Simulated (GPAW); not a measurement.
# 2H-CrSeTe monolayer: simulated STM images

Aim: Tersoff-Hamann images of 2H-CrSeTe monolayer at several biases.

Program: GPAW 26.7.0. Level of theory: GPAW, PAW setups; layer in a repeated cell with vacuum, relaxation of atoms and in-plane cell, in the first sound run; inputs show where later runs differ. Results are calculated unless marked as measured.

## 1. The starting structure

The cell holds 3 atoms: 1 Te, 1 Cr and 1 Se. Its edges and angles: a = 3.450 Å, b = 3.450 Å, c = 19.212 Å, α = 90.0°, β = 90.0°, γ = 120.0°. Vacuum lies along c.

As a file:

```
Te Cr Se
1.0
     3.45000    0.00000    0.00000
    -1.72500    2.98779    0.00000
     0.00000    0.00000   19.21170
Te Cr Se
1 1 1
Cartesian
  0.0000 1.9919 8.0000
  0.0000 0.0000 9.7494
  0.0000 1.9919 11.2117
```

## 2. Relaxing the atoms

The atoms are relaxed first, since the surface dipole, and with it the work function, follows the positions of the outer layers.

File run.py:

```python
import json
import numpy as np
from ase import Atoms
from ase.filters import FrechetCellFilter
from ase.optimize import BFGS
from gpaw import GPAW, PW

slab = Atoms(
    ['Te', 'Cr', 'Se'],
    positions=[
        [-0.00000, 1.99186, 8.00000],
        [0.00000, 0.00000, 9.74937],
        [-0.00000, 1.99186, 11.21168]],
    cell=[[3.45, 0.0, 0.0], [-1.725, 2.98779, 0.0], [0.0, 0.0, 19.2117]],
    pbc=[True, True, True])

slab.calc = GPAW(mode=PW(600), xc='PBE', kpts={'size': (9, 9, 1), 'gamma': True},
                 occupations={'name': 'fermi-dirac', 'width': 0.05}, nbands='160%',
                 convergence={'density': 1e-05}, maxiter=200,
                 symmetry={'tolerance': 1e-3}, txt='slab.txt')
result = {}
# The in-plane cell is free; stress needs a cell that repeats along all three vectors
path = []
opt = BFGS(FrechetCellFilter(slab, mask=[1, 1, 0, 0, 0, 1]), maxstep=0.2)
opt.attach(lambda: path.append((slab.get_potential_energy(), slab.positions.tolist(), slab.get_forces().tolist())))
result['relaxed'] = bool(opt.run(fmax=0.02, steps=45))
result['path'] = path
result['cell'] = slab.cell.tolist()
print('in-plane lattice', slab.cell.cellpar().round(4)[[0, 1, 5]])
energy = slab.get_potential_energy()
fermi = slab.calc.get_fermi_level()
v = slab.calc.get_electrostatic_potential().mean((0, 1)) - fermi
n = slab.calc.get_pseudo_density().mean((0, 1))
L = slab.cell[2, 2]
z = np.arange(len(v)) * L / len(v)
low, high = slab.positions[:, 2].min(), slab.positions[:, 2].max()
below, above = np.interp([low - 5.8, high + 5.8], z, v)
slopes = [np.interp(x, z, np.gradient(v, z)) for x in (low - 5.8, high + 5.8)]
eps = np.array([[slab.calc.get_eigenvalues(k, s) for k in range(len(slab.calc.get_ibz_k_points()))]
                for s in range(slab.calc.get_number_of_spins())]) - fermi
top, bottom = eps[eps < 0].max(), eps[eps > 0].min()
dipole = slab.get_dipole_moment()[2]
print(f'energy {energy:.4f} eV, Fermi level {fermi:.4f} eV, dipole {dipole:.5f} e A')
print(f'potential 5.8 A off the faces, from the Fermi level: lower {below:.4f} eV, upper {above:.4f} eV')
print(f'slope of the potential there: lower {slopes[0]:.5f}, upper {slopes[1]:.5f} eV/A')
print(f'nearest levels on the mesh: {top:.4f} and {bottom:.4f} eV')
print('magnetic moment', round(slab.get_magnetic_moment(), 3))
result.update(energy=energy, fermi=fermi, dipole=dipole, below=below, above=above, slopes=slopes, edges=[top, bottom],
              z=z.tolist(), v=v.tolist(), n=n.tolist(), positions=slab.positions.tolist(),
              forces=slab.get_forces(apply_constraint=False).tolist(), moments=slab.get_magnetic_moments().tolist())
json.dump(result, open('result.json', 'w'))
```

Command:

```bash
$ OMP_NUM_THREADS=1 OPENBLAS_NUM_THREADS=1 python run.py
```

The log of the run:

```text
Step          Energy          fmax
BFGS:    0      -16.832784        0.636176
BFGS:    1      -16.845047        0.567854
BFGS:    2      -16.882056        0.453643
BFGS:    3      -16.886396        0.353044
BFGS:    4      -16.892751        0.138647
BFGS:    5      -16.893171        0.106647
BFGS:    6      -16.893634        0.019801
in-plane lattice [  3.3456   3.3456 120.    ]
energy -16.8935 eV, Fermi level -0.4873 eV, dipole -0.06064 e A
potential 5.8 A off the faces, from the Fermi level: lower 4.6047 eV, upper 4.8596 eV
slope of the potential there: lower -0.05881, upper -0.05885 eV/A
nearest levels on the mesh: -0.3486 and 0.2887 eV
magnetic moment 0.0
```

Elapsed: 2.7 min, on 1 thread of Arm Neoverse V1, shared host; peak memory 0.32 GiB.

This run has no spin polarisation, although Cr can carry a moment.

This step gave:

- dipole along the normal: -0.06064 e·Å
- levels nearest the Fermi level on the mesh: -0.3486, 0.2887 eV from the Fermi level

Electrostatic potential energy of an electron (without an applied field's), less the Fermi level, planar mean against z:

```csv
z (Å),"electrostatic potential energy of an electron (without an applied field's), less the Fermi level, planar mean (eV)"
0,4.73
1,4.67
2,4.61
3,4.56
4,4.50
5,4.42
6,4.08
7,-0.517
8,-24.0
9,-4.13
10,-10.3
11,-15.2
12,-0.466
13,4.80
14,5.02
15,4.98
16,4.92
17,4.86
18,4.80
19,4.74
```

Pseudo valence density, planar mean against z:

z (Å), pseudo valence density, planar mean (e/Å³) and a bar from the least value:
```
     0.00      0.000 
     0.51      0.000 
     1.03      0.000 
     1.54      0.000 
     2.06      0.000 
     2.57      0.000 
     3.09      0.000 
     3.60      0.000 
     4.12      0.000 
     4.63      0.000 
     5.15      0.001 
     5.66      0.005 
     6.18      0.021 #
     6.69      0.085 #####
     7.20      0.266 ################
     7.72      0.226 #############
     8.23      0.263 ################
     8.75      0.369 ######################
     9.26      0.353 #####################
     9.78      0.508 ##############################
    10.29      0.386 #######################
    10.81      0.454 ###########################
    11.32      0.219 #############
    11.84      0.317 ###################
    12.35      0.096 ######
    12.87      0.021 #
    13.38      0.005 
    13.89      0.001 
    14.41      0.000 
    14.92      0.000 
    15.44      0.000 
    15.95      0.000 
    16.47      0.000 
    16.98      0.000 
    17.50      0.000 
    18.01      0.000 
    18.53      0.000 
    19.04      0.000
```

The relaxation lowered the energy of the cell by 0.0619 eV (energies extrapolated to zero smearing; the optimiser's log prints free energies). The largest force left on a free atom is 0.020 eV/Å.

## 3. The slab's potential

The work function is the vacuum plateau of the electrostatic potential less the Fermi level; a dipole layer lets the two faces have plateaus of their own.

This step: GPAW, PAW setups; slab in vacuum (GPAW 26.7.0).

The cell differs from the one that the last finished run ended in (c 19.212 → 19.279 Å).

File run.py:

```python
import json
import numpy as np
from ase import Atoms
from ase.dft.stm import STM
from gpaw import GPAW, PW

slab = Atoms(
    ['Te', 'Cr', 'Se'],
    positions=[
        [0.00000, 1.93156, 8.00000],
        [-0.00000, -0.00000, 9.76966],
        [-0.00000, 1.93156, 11.27846]],
    cell=[[3.34555, -0.0, 0.0], [-1.67278, 2.89734, 0.0], [0.0, 0.0, 19.2785]],
    pbc=[True, True, False])

slab.calc = GPAW(mode=PW(400), xc='PBE', kpts={'size': (9, 9, 1), 'gamma': True},
                 occupations={'name': 'fermi-dirac', 'width': 0.05}, nbands='160%',
                 convergence={'density': 1e-05}, maxiter=200,
                 poissonsolver={'dipolelayer': 'xy'},
                 symmetry={'tolerance': 1e-3}, txt='slab.txt')
result = {}
energy = slab.get_potential_energy()
fermi = slab.calc.get_fermi_level()
v = slab.calc.get_electrostatic_potential().mean((0, 1)) - fermi
n = slab.calc.get_pseudo_density().mean((0, 1))
L = slab.cell[2, 2]
z = np.arange(len(v)) * L / len(v)
low, high = slab.positions[:, 2].min(), slab.positions[:, 2].max()
below, above = np.interp([low - 5.8, high + 5.8], z, v)
slopes = [np.interp(x, z, np.gradient(v, z)) for x in (low - 5.8, high + 5.8)]
eps = np.array([[slab.calc.get_eigenvalues(k, s) for k in range(len(slab.calc.get_ibz_k_points()))]
                for s in range(slab.calc.get_number_of_spins())]) - fermi
top, bottom = eps[eps < 0].max(), eps[eps > 0].min()
dipole = slab.get_dipole_moment()[2]
print(f'energy {energy:.4f} eV, Fermi level {fermi:.4f} eV, dipole {dipole:.5f} e A')
print(f'potential 5.8 A off the faces, from the Fermi level: lower {below:.4f} eV, upper {above:.4f} eV')
print(f'slope of the potential there: lower {slopes[0]:.5f}, upper {slopes[1]:.5f} eV/A')
print(f'nearest levels on the mesh: {top:.4f} and {bottom:.4f} eV')
print('magnetic moment', round(slab.get_magnetic_moment(), 3))
result.update(energy=energy, fermi=fermi, dipole=dipole, below=below, above=above, slopes=slopes, edges=[top, bottom],
              z=z.tolist(), v=v.tolist(), n=n.tolist(), positions=slab.positions.tolist(),
              forces=slab.get_forces(apply_constraint=False).tolist(), moments=slab.get_magnetic_moments().tolist())

# Images need the states of the whole zone, up to time reversal
slab.calc = slab.calc.fixed_density(symmetry={'point_group': False}, txt='states.txt', nbands='250%',
                                    convergence={'bands': 'CBM+1.8'})
stm = STM(slab)
result['stm'] = []
for bias in [-2.0, -1.0, 1.5]:
    height = high + 4.0
    current = stm.get_averaged_current(bias, height)
    x, y, h = stm.scan(bias, current)
    i, f = divmod(height / L * stm.ldos.shape[2], 1)
    I = abs((1 - f) * stm.ldos[:, :, int(i)] + f * stm.ldos[:, :, int(i) + 1])
    print(f'bias {bias} V: mean current at 4.0 A {current:.4e}, corrugation {np.ptp(h):.4f} A')
    result['stm'].append(dict(bias=bias, current=current, h=(h - high).tolist(), I=I.tolist()))
json.dump(result, open('result.json', 'w'))
```

The log of the run:

```text
energy -16.8391 eV, Fermi level -0.5048 eV, dipole -0.04240 e A
potential 5.8 A off the faces, from the Fermi level: lower 4.3437 eV, upper 5.1320 eV
slope of the potential there: lower -0.00001, upper -0.00003 eV/A
nearest levels on the mesh: -0.3462 and 0.2876 eV
magnetic moment 0.0
bias -2.0 V: mean current at 4.0 A 7.5864e-06, corrugation 0.2262 A
bias -1.0 V: mean current at 4.0 A 5.4290e-06, corrugation 0.1595 A
bias 1.5 V: mean current at 4.0 A 1.6774e-05, corrugation 0.0421 A
```

Wall time 72 s (1 thread); peak memory 0.29 GiB.

This step gave:

```
dipole along the normal                    : -0.04240 e·Å
levels nearest the Fermi level on the mesh : -0.3462, 0.2876 eV from the Fermi level
upper work function                        : 5.132 eV
lower work function                        : 4.344 eV
corrugation -2                             : 0.2262 Å
corrugation -1                             : 0.1595 Å
corrugation 1.5                            : 0.04210 Å
upper ionisation energy                    : 5.478 eV
```

Table of electrostatic potential energy of an electron (without an applied field's), less the Fermi level, planar mean by z:

```csv
z (Å),"electrostatic potential energy of an electron (without an applied field's), less the Fermi level, planar mean (eV)"
0.0,4.74
0.5,4.34
1.0,4.34
1.5,4.34
2.0,4.34
2.5,4.34
3.0,4.34
3.5,4.34
4.0,4.34
4.5,4.34
5.0,4.33
5.5,4.27
6.0,4.06
6.5,3.20
7.0,-0.181
7.5,-11.2
8.0,-23.9
8.5,-11.8
9.0,-4.10
9.5,-10.1
10.0,-10.7
10.5,-4.89
11.0,-14.3
11.5,-15.4
12.0,-0.934
12.5,3.72
13.0,4.81
13.5,5.06
14.0,5.11
14.5,5.13
15.0,5.13
15.5,5.13
16.0,5.13
16.5,5.13
17.0,5.13
17.5,5.13
18.0,5.13
18.5,5.13
19.0,5.03
```

Table of pseudo valence density, planar mean by z:

z (Å), pseudo valence density, planar mean (e/Å³) and a bar from the least value:
```
     0.00      0.000 
     0.64      0.000 
     1.29      0.000 
     1.93      0.000 
     2.57      0.000 
     3.21      0.000 
     3.86      0.000 
     4.50      0.000 
     5.36      0.002 
     6.00      0.012 #
     6.64      0.070 ####
     7.28      0.286 #################
     7.93      0.121 #######
     8.57      0.395 ########################
     9.21      0.341 ####################
     9.85      0.501 ##############################
    10.50      0.402 ########################
    11.14      0.287 #################
    11.78      0.352 #####################
    12.42      0.085 #####
    13.07      0.013 #
    13.71      0.002 
    14.57      0.000 
    15.21      0.000 
    15.85      0.000 
    16.49      0.000 
    17.14      0.000 
    17.78      0.000 
    18.42      0.000 
    19.06      0.000
```

Tip height over the top atom over a1 and a2. Sample bias -2 V, constant current at the mean current 4.0 Å over the top atom.

Ten even steps from '0' (3.87 Å) to '9' (4.10 Å):
```
0134567777654310
1346788888764311
3467899998764322
4578999998754222
5689999998654224
6789999987643334
6789999876543345
6789998765432345
6788887654322345
6677766543222345
5566554432222344
4444443322222334
3333223333333322
1112223444443222
0012244555544221
0013456666654310
```
Columns: a1 from 0 to 0.938; rows upwards: a2 from 0 to 0.938.

Local density of states summed over the bias window over a1 and a2. Sample bias -2 V, constant height 4.0 Å over the top atom.

Ten even steps from '0' (5.58 × 1e-6 arbitrary) to '9' (9.99 × 1e-6 arbitrary):
```
0123456776543210
1235677877653211
2356789987653211
3467899987643222
4578999987543223
5679999976533233
5789999875432234
5778887754322234
5677776543222234
5566655432222234
4455443322222233
3333333222222233
2222222222222222
1111223333333221
0011233444433211
0012345555543210
```
Columns: a1 from 0 to 0.938; rows upwards: a2 from 0 to 0.938.

Tip height over the top atom over a1 and a2. Sample bias -1 V, constant current at the mean current 4.0 Å over the top atom.

Ten even steps from '0' (3.90 Å) to '9' (4.06 Å):
```
0245677887765420
3456788888765432
4567899998765433
5678999998765434
6789999998765445
7789999987754445
7889999887644446
7889998876543456
7788887765433456
7777777654333456
6666665443333445
5555554433333445
4444444444444444
3233344455544433
0023455666655432
0034567777765430
```
Columns: a1 from 0 to 0.938; rows upwards: a2 from 0 to 0.938.

Local density of states summed over the bias window over a1 and a2. Sample bias -1 V, constant height 4.0 Å over the top atom.

Ten even steps from '_' (4.40 × 1e-6 arbitrary) to '@' (6.32 × 1e-6 arbitrary):
```
__::--==++**########**++==--::__
::--==**####%%%%%%####**==--::..
--==**##%%%%@@@@%%%%##**==--::::
==++##%%@@@@@@@@@@%%##++==------
++**##%%@@@@@@@@%%##**++==----==
**##%%@@@@@@@@@@%%##**====--====
**##%%@@@@@@@@%%##**++==----==++
**##%%%%@@%%%%##**++==------==++
**####%%%%####**++==--------==++
****######****++==----------==++
++++****++++====------------====
==============--------------====
--------------------------------
::::::::----==============----::
____..::--====++++++++====--::..
____::--==++**********++==--::__
```
Columns: a1 from 0 to 0.938; rows upwards: a2 from 0 to 0.938.

(Part 1 of 2 ends here.)

[Logs are printed without paths, hosts, clocks, repeated set-up lines and the standing remarks that a program may print on its own settings, such as how far it seeks lower states.]

[Hosts, paths, dates, database ids (printed as entryN), source tags and the programs' standing remarks are cut or masked in the printed files.]
